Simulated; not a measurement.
Records of electronic-structure calculations.

```xyz
3
Lattice="3.675 0.000 0.000 -1.837 3.182 0.000 0.000 0.000 36.437" Properties=species:S:1:pos:R:3 subject="The 1T-HfSSe monolayer between two gates" method="plane-wave DFT, PBE-D3(BJ), built-in PAW (and 1 further level or step)" program="unnamed code" settings_of_one_run="cutoff 420 eV, 48×48×1 k-mesh, Fermi-Dirac occupations, smearing width 0.02585 eV, 1 layers, stack 1T-HfSSe monolayer, gates two, alike, added electrons 0, PAW set soft 2, distance from the layer to a gate 5 Å" cost="12 runs, 22 min in all on 4 threads of Arm Neoverse V1, shared host (the runs of this entry)" notes="Spin-orbit coupling is left out, which matters for the bands of elements this heavy." gap_with_uncharged_gates="0.728 eV" gate_voltage_at_10x1e13_holes_per_cm2="-4.41 V" fermi_level_shift_at_10x1e13_holes_per_cm2="-0.78 eV" gate_voltage_at_10x1e13_electrons_per_cm2="+4.06 V" fermi_level_shift_at_10x1e13_electrons_per_cm2="+0.51 eV" total_capacitance_near_8x1e13_holes_per_cm2="3.97 µF/cm²" mean_quantum_capacitance_near_8x1e13_holes_per_cm2="42 µF/cm²"
Se    1.837    1.061   16.700
Hf    0.000    0.000   18.336
S     0.000    2.121   19.737
```

[Logs are printed without paths, hosts, clocks, repeated set-up lines and the standing remarks that a program may print on its own settings, such as how far it seeks lower states.]

[Hosts, paths, dates, database ids (printed as entryN), source tags and the programs' standing remarks are cut or masked in the printed files.]

[Maps of the electrostatic potential energy from the program leave out the sawtooth potential of an applied field or a dipole correction, so their vacuum need not be flat; planar profiles and work functions include it.]
